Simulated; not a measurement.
# Levels of theory for the phonons of LuTlTeSe (built on the sites of a database entry of LuTlSe2)

Aim: how much do the phonons of LuTlTeSe (built on the sites of a database entry of LuTlSe2) hang on the functional and the potentials, and what does each cost?

Method: DFT PBEsol, scalar-relativistic, plane waves, PAW, in the first sound run; inputs show where later runs differ.

The structure was built from a prototype and need not be the compound's stable phase.

## 1. The starting structure

The structure is trigonal, space group R3m (No. 160). Conventional cell: a = 4.152 Å, b = 4.152 Å, c = 23.632 Å, α = 90.00°, β = 90.00°, γ = 120.00°. Nearest to Lu lie 3 Te at 2.87 Å and 3 Se at 2.87 Å. Nearest to Tl lie 3 Se at 3.37 Å and 3 Te at 3.37 Å. Nearest to Te lie 3 Lu at 2.87 Å and 3 Tl at 3.37 Å. Nearest to Se lie 3 Lu at 2.87 Å and 3 Tl at 3.37 Å. Farther neighbours and most contacts between anions are not listed.

Coordinates:

```cif
data_structure
_symmetry_space_group_name_H-M 'P 1'
_symmetry_Int_Tables_number 1
_cell_length_a 8.2340
_cell_length_b 8.2340
_cell_length_c 8.2340
_cell_angle_alpha 29.209
_cell_angle_beta 29.209
_cell_angle_gamma 29.209
_cell_volume 117.62
loop_
_atom_site_label
_atom_site_type_symbol
_atom_site_fract_x
_atom_site_fract_y
_atom_site_fract_z
_atom_site_occupancy
Lu1 Lu 0.00000 0.00000 0.00000 1
Tl2 Tl 0.50000 0.50000 0.50000 1
Te3 Te 0.73313 0.73313 0.73313 1
Se4 Se 0.26687 0.26687 0.26687 1
```

## 2. Rough relaxation

The start is far from rest, so a relaxation with loose tolerances brings it close first.

Input file input.yaml:

```yaml
crystal:
  lattice:
    - [2.07616, 1.19867, 7.87725]
    - [-2.07616, 1.19867, 7.87725]
    - [0.0, -2.39735, 7.87725]
  atoms:
    - { symbol: Lu, position: [0.0, 0.0, 0.0] }
    - { symbol: Tl, position: [0.5, 0.5, 0.5] }
    - { symbol: Te, position: [0.73313184, 0.73313184, 0.73313184] }
    - { symbol: Se, position: [0.26686816, 0.26686816, 0.26686816] }
kpoints:
  mp_grid: { grid: [6, 6, 6] }
hamiltonian:
  xc: pbesol
scf:
  occupations: { method: gaussian, width: 0.1 }
output:
  forces: true
  stress: true
  eigenvalues: true
relax:
  adjacent_minimum: "off"
  f_tol: 0.05
  max_steps: 80
  cell: { stress_tol: 0.5 }
```

The run is started by

```
$ dft run input.yaml --threads 8 --pin off --max-ram 14336MiB --backend cpu --events-out ev --progress --plain --runs-dir out
```

Numbers of over 12 decimals in the logs are rounded to 6 here.

Log:

```text
The last accepted step is kept in <dir> (removed where the run ends without a failure and the disk answers)
[...]
cell:  # Å, volume = 118.0470 Å³
    - [2.087545, 1.205243, 7.819745]
    - [-2.087545, 1.205243, 7.819745]
    - [0, -2.410491, 7.819744]
  atoms:
    - { symbol: Lu, position: [-0.00590843, -0.00590843, -0.00590843] }
    - { symbol: Tl, position: [0.501920, 0.501920, 0.501920] }
    - { symbol: Te, position: [0.737877, 0.737877, 0.737877] }
    - { symbol: Se, position: [0.266112, 0.266112, 0.266112] }
[key lines of the parts left out:]
SCF converged after 4 iterations
Free energy (F): -38237.345450 eV
Fermi energy:    10.532175 eV
P = ⅓ Tr σ = -0.2320 GPa (-2.320 kbar)
```

Elapsed: 13 s, on 8 threads of Arm Neoverse V2, shared host; peak memory 0.66 GiB.

The steps of the relaxation:

| step | energy less that of the first step (eV) | largest force component (eV/Å) | pressure (GPa) | volume (Å³) |
| --- | --- | --- | --- | --- |
| 1 | 0.0000 | 1.7852 | 1.28 | 117.62 |
| 2 | -0.1539 | 0.7265 | -0.98 | 119.44 |
| 3 | -0.1935 | 0.0455 | -0.23 | 118.05 |
| 4* | -0.1935 | 0.0455 | -0.23 | 118.05 |

Relaxation steps marked * repeat the geometry before them on a plane-wave basis chosen anew for their cell, so energy and pressure can jump there.

The run keeps the 6 symmetry operations that it works with, so distortions that break them were not tested.

| conventional cell, symmetrised | before | after | change |
| --- | --- | --- | --- |
| a (Å) | 4.152 | 4.175 | +0.5 % |
| b (Å) | 4.152 | 4.175 | +0.5 % |
| c (Å) | 23.632 | 23.459 | -0.7 % |
| volume (Å³/atom) | 29.41 | 29.51 | +0.4 % |

The atoms that moved most (Å, as changes of fractional coordinates times the final cell):

| atom | dx | dy | dz | length |
| --- | --- | --- | --- | --- |
| Lu1 | 0.000 | 0.000 | -0.139 | 0.139 |
| Te3 | 0.000 | 0.000 | 0.111 | 0.111 |
| Tl2 | 0.000 | 0.000 | 0.045 | 0.045 |
| Se4 | 0.000 | 0.000 | -0.018 | 0.018 |

Numbers from this step:

| Item | Value |
| --- | --- |
| pressure | -0.2320 GPa |
| volume per atom | 29.51 Å³ |
| gap on the k-mesh | 0.6296 eV |
| direct gap on mesh | 1.492 eV |

In this step the volume went from 29.41 to 29.51 Å³/atom.

## 3. Relaxation

Harmonic phonons are second derivatives at a point where the forces vanish, and they are wanted at zero stress, so atoms and cell are relaxed first.

Input file input.yaml:

```yaml
crystal:
  lattice:
    - [2.0875454261, 1.2052432592, 7.8197445827]
    - [-2.0875454261, 1.2052432592, 7.8197445827]
    - [0.0, -2.4104914819, 7.8197438177]
  atoms:
    - { symbol: Lu, position: [-0.0059084335, -0.0059084335, -0.0059084335] }
    - { symbol: Tl, position: [0.5019196774, 0.5019196774, 0.5019196774] }
    - { symbol: Te, position: [0.7378771944, 0.7378771944, 0.7378771944] }
    - { symbol: Se, position: [0.2661115617, 0.2661115617, 0.2661115617] }
kpoints:
  mp_grid: { grid: [6, 6, 6] }
hamiltonian:
  xc: pbesol
scf:
  occupations: { method: gaussian, width: 0.02 }
output:
  forces: true
  stress: true
  eigenvalues: true
  write_density: true
  write_potential: true
  elf: true
  volumetric_format: npy
relax:
  adjacent_minimum: "off"
  f_tol: 0.005
  max_steps: 80
  cell: { stress_tol: 0.05 }
```

Log:

```text
[...]
Crystal: 4 atoms, lattice volume = 118.047 Å³
Basis set: ecut = 420 eV, 2271 PW (Γ), FFT grids on a1−a2, a2, −a2+a3, exchange–correlation on 60×120×60 points (8 copies of the dense FFT grid, shifted against one another)
Bands: 42, of which v1, the nominal top of the filled ones, is band 35 counted from 1 (34 counted from 0)
Symmetry: 6 space group operations
[...]
k-points: 32 of 216 (time reversal used)
[...]
SCF iter   1: F=—  HF=-38237.351983 eV  |F-HF|=—  |Δ(HF+E_count)|=         —  Δρ=2.79e-3  dr2=1.63e-2  ethr=1.77e-3  ⟨swp⟩=7.0  Hψ=6064  notcnv=0
[...]
SCF iter   8: F=-38237.345450 eV  HF=-38237.345450 eV  |F-HF|=6.77e-9  |Δ(HF+E_count)|=   1.02e-7  Δρ=3.35e-6  dr2=1.85e-8  ethr=1.43e-10  ⟨swp⟩=18.1  Hψ=15731  notcnv=0
SCF 1 converged in 8 iterations: F = -38237.345450 eV  dr2 = 1.85e-8
  Residual-converged pass: ⟨swp⟩=1.0  Hψ=1473  notcnv=0  max |occ|·‖R‖ = 7.0e-9 eV (tolerance 1.0e-8 eV)  dr2=1.85e-8  dr2_onsite=2.22e-9  max |Δocc| = 3.6e-118
[...]
relax step   1: F+E_penalty+E_count = -38237.34544968 eV  Δ(F+E_penalty+E_count) = +0.000e0 eV  max|allowed force component| = 4.548e-2 eV/Å  Δτ_max = 0.0000 Å  P = -0.232 GPa  Ω = 118.047 Å³  (8 SCF iters, dr2 threshold 1.00e-7 eV, accepted)
Crystal: 4 atoms, lattice volume = 117.282 Å³
Basis set: ecut = 420 eV, 2265 PW (Γ), FFT grids on a1−a2, a2, −a2+a3, exchange–correlation on 60×120×60 points (8 copies of the dense FFT grid, shifted against one another)
[...]
SCF iter   7: F=-38237.346200 eV  HF=-38237.346200 eV  |F-HF|=3.79e-8  |Δ(HF+E_count)|=   2.82e-8  Δρ=5.51e-6  dr2=4.64e-8  ethr=2.91e-10  ⟨swp⟩=14.3  Hψ=16302  notcnv=0
SCF 2 converged in 7 iterations: F = -38237.346200 eV  dr2 = 4.64e-8
relax step   2: F+E_penalty+E_count = -38237.34619978 eV  Δ(F+E_penalty+E_count) = -7.501e-4 eV  max|allowed force component| = 3.702e-2 eV/Å  Δτ_max = 0.0066 Å  P = +0.113 GPa  Ω = 117.282 Å³  energy of the carried Pulay correction = +1.507e-4 eV  (7 SCF iters, dr2 threshold 2.04e-7 eV, accepted)
Crystal: 4 atoms, lattice volume = 117.209 Å³
Basis set: ecut = 420 eV, 2259 PW (Γ), FFT grids on a1−a2, a2, −a2+a3, exchange–correlation on 60×120×60 points (8 copies of the dense FFT grid, shifted against one another)
[...]
SCF iter   7: F=-38237.346476 eV  HF=-38237.346476 eV  |F-HF|=3.38e-8  |Δ(HF+E_count)|=   3.06e-8  Δρ=7.00e-6  dr2=4.49e-8  ethr=1.22e-10  ⟨swp⟩=14.4  Hψ=15482  notcnv=0
SCF 3 converged in 7 iterations: F = -38237.346476 eV  dr2 = 4.49e-8
[...]
relax step   3: F+E_penalty+E_count = -38237.34647580 eV  Δ(F+E_penalty+E_count) = -2.760e-4 eV  max|allowed force component| = 2.464e-2 eV/Å  Δτ_max = 0.0096 Å  P = +0.039 GPa  Ω = 117.209 Å³  energy of the carried Pulay correction = +1.650e-4 eV  (7 SCF iters, dr2 threshold 8.57e-8 eV, accepted)
[...]
relax step   4: F+E_penalty+E_count = -38237.34653242 eV  Δ(F+E_penalty+E_count) = -5.662e-5 eV  max|allowed force component| = 3.164e-3 eV/Å  Δτ_max = 0.0031 Å  P = -0.004 GPa  Ω = 117.408 Å³  energy of the carried Pulay correction = +1.257e-4 eV  (7 SCF iters, dr2 threshold 3.79e-8 eV, accepted)
[...]
SCF iter   6: F=-38237.346413 eV  HF=-38237.346413 eV  |F-HF|=2.91e-11  |Δ(HF+E_count)|=    0.00e0  Δρ=1.56e-7  dr2=3.73e-11  ethr=1.00e-12  ⟨swp⟩=7.4  Hψ=9694  notcnv=0
SCF 5 converged in 6 iterations: F = -38237.346413 eV  dr2 = 3.73e-11
relax step   5: F+E_penalty+E_count = -38237.34641311 eV  Δ(F+E_penalty+E_count) = +1.193e-4 eV  max|allowed force component| = 3.182e-3 eV/Å  Δτ_max = 0.0000 Å  P = -0.004 GPa  Ω = 117.408 Å³  stress off target by 8.02e-3 GPa  SCF on the basis re-selected at this cell (its energy is not comparable with the rows above)  (6 SCF iters)
basis re-selected at this cell: Δ(F+E_penalty+E_count) = +1.193e-4 eV, ΔP = -0.000 GPa vs the last step (what re-selecting the basis moved, of the pressure what is left beyond the Pulay correction that the steps carried, after the strain that the cell walked since its last selection, with what the two solves' SCF thresholds leave and, on support functions, any second-order correction that the steps lacked; it is no m [...]
SCF converged after 6 iterations
Free energy (F): -38237.346413 eV
[...]
Internal energy: -38237.346413 eV  (E = F + TS)
E sigma→0 (E₀):  -38237.346413 eV
Fermi energy:    10.611977 eV
[...]
--- Forces (eV/Å), atoms counted from 1 ---
  atom   1  Lu     0.00000000    -0.00000000     0.00318138
  atom   2  Tl     0.00000000    -0.00000000     0.00104360
  atom   3  Te    -0.00000000     0.00000000    -0.00188184
  atom   4  Se    -0.00000000     0.00000000    -0.00234448
  max |Σ_I F_I| component: 1.34e-6 eV/Å
--- Stress (GPa, compression-positive) ---
       -0.002652       0.000000       0.000000
        0.000000      -0.002652       0.000000
        0.000000       0.000000      -0.008023
  P = ⅓ Tr σ = -0.0044 GPa (-0.044 kbar)
--- Band table (eV; the first three rows and the last of 32) ---
  k-point 0: bands = [... 31 lower, 7.4885, 8.0193, 9.4608, 9.4608, 12.0806, 12.0806, 12.1669, 13.0288, ... 3 higher]
  k-point 1: bands = [... 31 lower, 7.4518, 8.5381, 8.8576, 9.0702, 11.7280, 12.2838, 12.6013, 13.1220, ... 3 higher]
  k-point 2: bands = [... 31 lower, 7.3909, 7.6083, 8.6234, 8.7733, 11.2795, 12.1566, 12.6541, 13.1147, ... 3 higher]
  k-point 31: bands = [... 31 lower, 7.4109, 9.5498, 9.5498, 10.3067, 11.8252, 12.0528, 12.0528, 12.5986, ... 3 higher]
--- Relaxed structure (4 steps of the walk, 4 accepted, 1 SCFs on fresh bases) ---
[...]
cell:  # Å, volume = 117.4080 Å³
    - [2.080531, 1.201193, 7.829949]
    - [-2.080531, 1.201193, 7.829949]
    - [0, -2.402392, 7.829949]
  atoms:
    - { symbol: Lu, position: [-0.00581004, -0.00581004, -0.00581004] }
    - { symbol: Tl, position: [0.502345, 0.502345, 0.502345] }
    - { symbol: Te, position: [0.737668, 0.737668, 0.737668] }
    - { symbol: Se, position: [0.265797, 0.265797, 0.265797] }
```

Elapsed: 17 s, on 8 threads; peak memory 0.67 GiB; 2 min of CPU time.

The steps of the relaxation:

| step | energy less that of the first step (eV) | largest force component (eV/Å) | pressure (GPa) | volume (Å³) |
| --- | --- | --- | --- | --- |
| 1 | 0.0000 | 0.0455 | -0.23 | 118.05 |
| 2 | -0.0007 | 0.0370 | 0.11 | 117.28 |
| 3 | -0.0010 | 0.0246 | 0.04 | 117.21 |
| 4 | -0.0011 | 0.0032 | 0.00 | 117.41 |
| 5* | -0.0010 | 0.0032 | 0.00 | 117.41 |

Relaxation steps marked * repeat the geometry before them on a plane-wave basis chosen anew for their cell, so energy and pressure can jump there.

The run keeps the 6 symmetry operations that it works with, so distortions that break them were not tested.

| conventional cell, symmetrised | before | after | change |
| --- | --- | --- | --- |
| a (Å) | 4.175 | 4.161 | -0.3 % |
| b (Å) | 4.175 | 4.161 | -0.3 % |
| c (Å) | 23.459 | 23.490 | +0.1 % |
| volume (Å³/atom) | 29.51 | 29.35 | -0.5 % |

The relaxed structure:

```xyz
4
Lattice="2.0805 1.2012 7.8299 -2.0805 1.2012 7.8299 0.0000 -2.4024 7.8299" Properties=species:S:1:pos:R:3 pbc="T T T"
Lu    0.0000    0.0000   -0.1365
Tl    0.0000    0.0000   11.8000
Te    0.0000    0.0000   17.3277
Se    0.0000    0.0000    6.2435
```

Numbers from this step:

- pressure: -0.004442 GPa
- gap on the k-mesh: 0.6112 eV
- volume per atom: 29.35 Å³
- direct gap on mesh: 1.518 eV

ELF in the ac plane of the conventional cell at fractional y = 0.000, with atoms of Lu and Tl and Te and Se within 0.2 Å of it. It is the smooth field of the valence electrons, not physical close to the nuclei.

Values, 24 rows by 14 columns, each cell a mean:
```
0.59 0.54 0.39 0.23 0.25 0.38 0.46 0.48 0.44 0.32 0.21 0.28 0.47 0.58
0.07 0.11 0.24 0.44 0.60 0.65 0.64 0.64 0.66 0.65 0.55 0.34 0.16 0.08
0.04 0.06 0.13 0.23 0.33 0.40 0.43 0.44 0.42 0.38 0.29 0.18 0.09 0.04
0.02 0.03 0.05 0.11 0.19 0.25 0.27 0.28 0.26 0.22 0.16 0.09 0.04 0.02
0.30 0.25 0.18 0.15 0.18 0.25 0.29 0.30 0.28 0.22 0.17 0.16 0.22 0.28
0.70 0.74 0.73 0.62 0.42 0.21 0.10 0.09 0.14 0.31 0.52 0.68 0.74 0.72
0.35 0.54 0.74 0.77 0.66 0.38 0.13 0.08 0.22 0.53 0.73 0.78 0.68 0.43
0.62 0.61 0.54 0.41 0.22 0.11 0.08 0.07 0.08 0.14 0.31 0.48 0.58 0.62
0.11 0.11 0.14 0.20 0.28 0.33 0.35 0.36 0.35 0.31 0.25 0.17 0.12 0.11
0.04 0.07 0.18 0.39 0.60 0.69 0.70 0.69 0.69 0.65 0.51 0.29 0.12 0.05
0.20 0.19 0.17 0.20 0.31 0.44 0.54 0.56 0.50 0.38 0.26 0.19 0.18 0.20
0.17 0.24 0.36 0.35 0.27 0.16 0.11 0.10 0.13 0.21 0.31 0.37 0.31 0.20
0.20 0.26 0.36 0.35 0.26 0.15 0.09 0.08 0.10 0.20 0.31 0.38 0.32 0.22
0.20 0.19 0.16 0.18 0.27 0.41 0.53 0.55 0.48 0.34 0.21 0.15 0.17 0.20
0.04 0.06 0.13 0.30 0.49 0.62 0.68 0.69 0.66 0.58 0.41 0.21 0.08 0.04
0.22 0.20 0.17 0.15 0.14 0.16 0.17 0.18 0.17 0.15 0.14 0.16 0.19 0.21
0.50 0.53 0.57 0.54 0.39 0.20 0.09 0.07 0.13 0.29 0.47 0.56 0.55 0.51
0.06 0.14 0.37 0.56 0.65 0.51 0.23 0.15 0.35 0.61 0.63 0.49 0.26 0.08
0.44 0.49 0.56 0.55 0.45 0.26 0.13 0.10 0.17 0.35 0.51 0.57 0.54 0.46
0.33 0.29 0.22 0.19 0.20 0.25 0.29 0.30 0.28 0.23 0.18 0.19 0.25 0.31
0.02 0.03 0.06 0.11 0.18 0.24 0.26 0.27 0.25 0.22 0.15 0.08 0.04 0.02
0.03 0.05 0.10 0.19 0.29 0.35 0.39 0.40 0.38 0.32 0.24 0.15 0.07 0.04
0.20 0.16 0.15 0.26 0.47 0.63 0.69 0.69 0.67 0.57 0.38 0.20 0.15 0.18
0.82 0.81 0.64 0.29 0.13 0.22 0.33 0.35 0.29 0.17 0.17 0.46 0.74 0.82
```
Columns run along a (4.2 Å), rows up along c (23.5 Å), edges of the conventional cell, whose origin can differ from the input's. Atoms in or near the plane, at fractional coordinates: Lu at (0.00, 0.01), Tl at (0.00, 0.50), Te at (0.00, 0.26), Se at (0.00, 0.73).

Electrostatic potential energy in the ac plane of the conventional cell at fractional y = 0.000, with atoms of Lu and Tl and Te and Se within 0.2 Å of it. With pseudopotentials it is smooth inside the atoms' cores, unlike the true potential.

Ten even steps from '_' (-34 eV) to '@' (14 eV), each cell a mean:
```
::::==##%%@@@@@@@@@@%%**--::
@@@@@@@@@@@@%%%%%%@@@@@@@@@@
@@@@@@@@@@@@@@@@@@@@@@@@@@@@
@@@@@@@@@@@@%%%%%%@@@@@@@@@@
@@@@@@@@@@@@%%%%@@@@@@@@@@@@
****##%%@@@@@@@@@@@@@@%%****
##**++##@@@@@@@@@@@@%%**++**
%%%%%%@@@@%%%%%%%%%%@@@@%%%%
@@@@@@@@@@%%%%%%%%@@@@@@@@@@
@@@@@@@@@@@@%%%%%%@@@@@@@@@@
%%@@@@@@@@@@@@@@@@@@@@@@@@%%
__..--**%%@@@@@@@@@@%%++::__
....--##%%@@@@@@@@@@%%++::..
@@@@@@@@@@@@@@@@@@@@@@@@@@@@
@@@@@@@@@@@@%%%%@@@@@@@@@@@@
@@@@@@@@@@%%%%%%%%%%@@@@@@@@
####%%%%@@%%%%%%%%@@@@%%####
@@@@****%%@@@@@@@@@@##++%%@@
######%%@@@@@@@@@@@@@@######
@@@@@@@@@@@@%%%%%%@@@@@@@@@@
@@@@@@@@@@@@%%%%@@@@@@@@@@@@
@@@@@@@@@@@@@@@@@@@@@@@@@@@@
####%%@@@@@@@@@@@@@@@@%%%%##
____..++%%@@@@@@@@%%##--____
```
Columns run along a (4.2 Å; values clipped at the 3rd and 97th percentile), rows up along c (23.5 Å), edges of the conventional cell, whose origin can differ from the input's. Atoms in or near the plane, at fractional coordinates: Lu at (0.00, 0.01), Tl at (0.00, 0.50), Te at (0.00, 0.26), Se at (0.00, 0.73).

Valence density in the ac plane of the conventional cell at fractional y = 0.000, with atoms of Lu and Tl and Te and Se within 0.2 Å of it. It is the smooth field of the valence electrons, not physical close to the nuclei.

Ten steps, logarithmic in the rise over the least value, from '0' (0 e/Å³) to '9' (26 e/Å³), each cell a mean:
```
76310000001246
00001111110000
00000011100000
00000011100000
00000011000000
54210000001135
97421000011358
21110000000112
00000111100000
00001111110000
11000001000001
65421000001346
65321000001345
10000000000000
00000111110000
00000111100000
32111000001122
87421000012368
43210000001134
00000011100000
00000011100000
00000001000000
21100111110011
98521000001379
```
Columns run along a (4.2 Å), rows up along c (23.5 Å), edges of the conventional cell, whose origin can differ from the input's. Atoms in or near the plane, at fractional coordinates: Lu at (0.00, 0.01), Tl at (0.00, 0.50), Te at (0.00, 0.26), Se at (0.00, 0.73).

In this step the volume went from 29.51 to 29.35 Å³/atom.

## 4. Tight relaxation

Phonons need a cell at rest on their own settings, so the relaxation is repeated with tight tolerances on forces and stress on the k mesh and occupations of the first response run.

Input file input.yaml:

```yaml
crystal:
  lattice:
    - [2.080530723, 1.2011933163, 7.8299493957]
    - [-2.080530723, 1.2011933163, 7.8299493957]
    - [0.0, -2.4023916026, 7.8299486333]
  atoms:
    - { symbol: Lu, position: [-0.0058100358, -0.0058100358, -0.0058100358] }
    - { symbol: Tl, position: [0.5023451749, 0.5023451749, 0.5023451749] }
    - { symbol: Te, position: [0.7376675899, 0.7376675899, 0.7376675899] }
    - { symbol: Se, position: [0.265797271, 0.265797271, 0.265797271] }
kpoints:
  mp_grid: { grid: [6, 6, 6] }
hamiltonian:
  xc: pbesol
scf:
  occupations: { method: fixed }
output:
  forces: true
  stress: true
  eigenvalues: true
relax:
  adjacent_minimum: "off"
  f_tol: 0.001
  max_steps: 60
  cell: { stress_tol: 0.01 }
```

Log:

```text
[...]
Crystal: 4 atoms, lattice volume = 117.408 Å³
Basis set: ecut = 420 eV, 2271 PW (Γ), FFT grids on a1−a3, a2−a3, a3, exchange–correlation on 60×60×120 points (8 copies of the dense FFT grid, shifted against one another)
Bands: 42, of which v1, the nominal top of the filled ones, is band 35 counted from 1 (34 counted from 0)
Symmetry: 6 space group operations
[...]
cell:  # Å, volume = 117.3887 Å³
    - [2.080508, 1.201180, 7.828830]
    - [-2.080508, 1.201180, 7.828830]
    - [0, -2.402365, 7.828829]
  atoms:
    - { symbol: Lu, position: [-0.00580303, -0.00580303, -0.00580303] }
    - { symbol: Tl, position: [0.502375, 0.502375, 0.502375] }
    - { symbol: Te, position: [0.737658, 0.737658, 0.737658] }
    - { symbol: Se, position: [0.265770, 0.265770, 0.265770] }
[key lines of the parts left out:]
SCF converged after 6 iterations
Free energy (F): -38237.346416 eV
Fermi energy:    10.310151 eV
P = ⅓ Tr σ = 0.0009 GPa (0.009 kbar)
```

It took 14 s on 8 threads; peak memory 0.66 GiB.

Little changed from the start: no atom moved by 0.005 Å and no cell edge by 0.1 %.

Numbers from this step:

* pressure: 9.28e-4 GPa
* gap on the k-mesh: 0.6098 eV
* direct gap on mesh: 1.517 eV

The largest force component left is 0.22 meV/Å and the pressure is 0.001 GPa, within the tolerances set. The cell now holds 29.35 Å³/atom.

(Part 1 of 4 ends here.)

[Logs are printed without paths, hosts, clocks, repeated set-up lines and the standing remarks that a program may print on its own settings, such as how far it seeks lower states.]

[Hosts, paths, dates, database ids (printed as entryN), source tags and the programs' standing remarks are cut or masked in the printed files.]
